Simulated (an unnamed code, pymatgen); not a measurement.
# What cell gives these lines?

A single-phase powder gives the lines below with neutrons of λ = 1.909 Å. It contains Nb and Si.

Calculated pattern (pymatgen): kinematic powder neutron diffraction, constant wavelength, bound coherent scattering lengths of natural elements, Lorentz factor 1/(sin² θ cos θ), nuclear scattering alone, isotropic B of 0.73 Å² (Nb) and 0.88 Å² (Si). Listed are lines of intensity 2 or more between 0° and 80°.

```csv
2θ (°),d (Å),I
37.467,2.9720,11.8
43.536,2.5738,97.3
63.264,1.8200,100.0
75.902,1.5521,10.7
79.932,1.4860,46.5
```

Find the lattice, the cell and the symmetry.

Take 1/d² = (2 sin θ/λ)² for each line. The values are whole multiples N of one number, 0.037739 Å⁻², so the metric is cubic with N = h² + k² + l².

```
2θ (°)  1/d² (Å⁻²)   N  hkl  a = d√N (Å)
37.467     0.11322   3  111       5.1476
43.536     0.15095   4  200       5.1476
63.264     0.30191   8  220       5.1476
75.902     0.41513  11  311       5.1476
79.932     0.45286  12  222       5.1476
```

Cell: a = 5.1476 Å; volume 136.4 Å³.

All indices obey h, k, l all odd or all even, so the lattice is face-centred (F). The space group sets no further condition on zones or rows. Absences alone leave F23, Fm-3, F432, F-43m and Fm-3m; intensities must choose among them.

The lines alone don't give the cell's content. In the model, 4 formula units of NbSi fill the cell, 17.1 Å³ a site, density 5.89 g/cm³.

The structure behind the pattern is NbSi in Fm-3m (no. 225):

| site | atom | x | y | z |
| --- | --- | --- | --- | --- |
| 4b | Nb | 1/2 | 0 | 0 |
| 4a | Si | 0 | 0 | 0 |

The structure is made up (other elements in a known structure type) and was relaxed with DFT (PBE) in that symmetry; it need not be stable.

What the underlying runs cost (NbSi), all on 4 threads of Arm Neoverse V2, shared host:

| program | run | level | atoms | k-mesh | cutoff | wall time |
| --- | --- | --- | --- | --- | --- | --- |
| pymatgen | neutron powder pattern | – | – | – | – | 1.4 s |
| unnamed code | cell relaxation | PBE | 2 | 9×9×9 | 420 eV | 2 s |

[Logs are printed without paths, hosts, clocks, repeated set-up lines and the standing remarks that a program may print on its own settings, such as how far it seeks lower states.]

[A formula made up here can match a known compound.]
